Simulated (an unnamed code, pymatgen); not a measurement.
**What cell gives these lines?**

The list is the powder pattern of one crystalline phase, taken with neutrons of λ = 2.52 Å. It contains Ga and Zn. Its calculated density is 6.32 g/cm³.

The pattern is calculated, not measured: kinematic powder neutron diffraction, constant wavelength, bound coherent scattering lengths of natural elements, Lorentz factor 1/(sin² θ cos θ), nuclear scattering alone (pymatgen; isotropic B of 0.4 Å² (Ga) and 0.6 Å² (Zn)). Listed are lines of intensity 0.5 or more between 10° and 80°.

2θ in degrees (relative intensity): 32.617 (8.3), 46.797 (12), 57.577 (2.9), 60.674 (100), 67.762 (78), 68.335 (17), 77.247 (46), 77.791 (88)

Q: What are the crystal system, the lattice parameters and the possible space groups?

A cell with tetragonal axes accounts for every line: 1/d² = (h² + k²)/a² + l²/c². Least squares over the listed lines gives 1/a² = 0.024834 and 1/c² = 0.036520 Å⁻².

```
2θ (°)  1/d² obs  hkl  1/d² calc
32.617   0.04967  110    0.04967
46.797   0.09934  200    0.09934
57.577   0.14608  002    0.14608
60.674   0.16069  211    0.16069
67.762   0.19575  112    0.19575
68.335   0.19867  220    0.19867
77.247   0.24542  202    0.24542
77.791   0.24834  310    0.24834
```

Cell: a = 6.3457 Å, c = 5.2328 Å; volume 210.7 Å³.

All indices obey h+k+l=2n, so the lattice is body-centred (I). Further conditions: 0kl: l=2n (conditions on zones mark glide planes, those on rows screw axes). Absences alone leave I4cm, I-4c2 and I4/mcm; intensities must choose among them.

The cell's mass is ρV/1.6605 = 802 u, which 4 × Zn2Ga (200.54 u each) matches.

The structure behind the pattern is Zn2Ga in I4/mcm (no. 140):

```csv
site,atom,x,y,z
4a,Ga,0,0,1/4
8h,Zn,0.3574,0.1426,1/2
```

A made-up structure: cell and coordinates come from a PBE relaxation of a made-up starting structure.

Wall times of the underlying runs (Zn2Ga), all on 4 threads of Arm Neoverse V2, shared host:

| program | run | level | atoms | k-mesh | cutoff | wall time |
| --- | --- | --- | --- | --- | --- | --- |
| pymatgen | neutron powder pattern | – | – | – | – | 1.1 s |
| unnamed code | cell relaxation | PBE | 6 | 7×7×7 | 420 eV | 29 s |

[Logs are printed without paths, hosts, clocks, repeated set-up lines and the standing remarks that a program may print on its own settings, such as how far it seeks lower states.]

[A formula made up here can match a known compound.]
